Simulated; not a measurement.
# CsSnI3 (model cell, started as cubic perovskite with Sn in the octahedra), mode at q = (-0.5, -0.5, -0.5) of 23.9i cm⁻¹, pattern of space group no. 167: energy from the parent against largest atomic shift, fitted and tested on a withheld row

System: CsSnI3 (model cell, started as cubic perovskite with Sn in the octahedra), mode at q = (-0.5, -0.5, -0.5) of 23.9i cm⁻¹, pattern of space group no. 167, 2 Cs, 2 Sn and 6 I in the cell. Cell as run: a = 8.535, b = 8.535, c = 8.535 Å, angles 90.0, 60.0, 60.0°, 10 atoms. From the study “What CsSnI3 (model cell, started as cubic perovskite with Sn in the octahedra) distorts into”.

Method: DFT LDA, scalar-relativistic, plane waves, PAW; PAW set soft_1. Settings shared by all rows: cutoff 420 eV, 6×6×6 k-mesh. Each path keeps the symmetry of its pattern, so a lower phase may lie along a pattern not tried. Spin-orbit coupling is left out, which can matter for the heavy elements here. The starting cell was built on a prototype and not taken from a measurement, so the phase need not exist.

The table, with one value held back:

| largest atomic shift (Å) | energy from the parent (meV/atom) |
| --- | --- |
| 0 | 0.000 |
| 0.04 | -0.115 |
| 0.08 | ? |
| 0.14 | -1.355 |
| 0.22 | -3.115 |
| 0.32 | -5.669 |
| 0.45 | -7.776 |
| 0.6 | -3.914 |

**Question.** Fit the rows given and predict the energy from the parent at largest atomic shift = 0.08 Å.

**Law.** Measured from the parent, where it is zero, the energy is expanded in even powers of the amplitude, as for a mode whose two signs are alike. In symbols, E = c2 u² + c4 u⁴ + c6 u⁶, with energy from the parent in meV/atom.

**Fit.** Least squares on 6 rows gives c2 = -72.3034, c4 = 163.299 and c6 = 20.3967.

| largest atomic shift (Å) | computed | fit | computed − fit |
| --- | --- | --- | --- |
| 0.04 | -0.115 | -0.1153 | 0.0003 |
| 0.14 | -1.355 | -1.3543 | -0.0007 |
| 0.22 | -3.115 | -3.1146 | -0.0004 |
| 0.32 | -5.669 | -5.6697 | 0.0007 |
| 0.45 | -7.776 | -7.7758 | -0.0002 |
| 0.6 | -3.914 | -3.9140 | 0.0000 |

The quadratic term is negative, so the parent is unstable along this mode; the fit's minimum lies at u = 0.461 Å, 7.79 meV/atom down.

**Prediction.** At largest atomic shift = 0.08 Å the law predicts -0.4560 meV/atom. The computed value is -0.457 meV/atom, 0.0010 below the prediction. The row lies between fitted rows, so this is an interpolation. The miss is 2.1 times the rms residual of the fit, 0.0005.

Measured cost of this study's runs, whether or not they are used above (LDA, CsSnI3, cutoff 420 eV), all on 8 threads of Arm Neoverse V1, shared host:

| run | atoms | k-mesh | q-mesh | runs | wall time |
| --- | --- | --- | --- | --- | --- |
| SCF | 5 | 4×4×4 | – | 1 | 1.6 s |
| cell relaxation | 5 | 6×6×6 | – | 3 | 5.1 to 11 s each |
| DFPT phonons | 5 | 6×6×6 | – | 1 | 60 s |
| DFPT phonons | 5 | 6×6×6 | 2×2×2 | 1 | 4.8 min |
| SCF | 10 | 6×4×4 | – | 8 | 8.8 to 10 s each |
| cell relaxation | 10 | 6×4×4 | – | 1 | 75 s |
| cell relaxation | 10 | 4×4×6 | – | 1 | 29 s |
| DFPT phonons | 10 | 4×4×6 | – | 1 | 5.4 min |
| SCF | 10 | 6×6×6 | – | 16 | 5.1 to 15 s each |
| cell relaxation | 10 | 6×6×6 | – | 2 | 29 to 71 s each |
| DFPT phonons | 10 | 6×6×6 | – | 1 | 16 min |

[Hosts, paths, dates, database ids (printed as entryN), source tags and the programs' standing remarks are cut or masked in the printed files.]
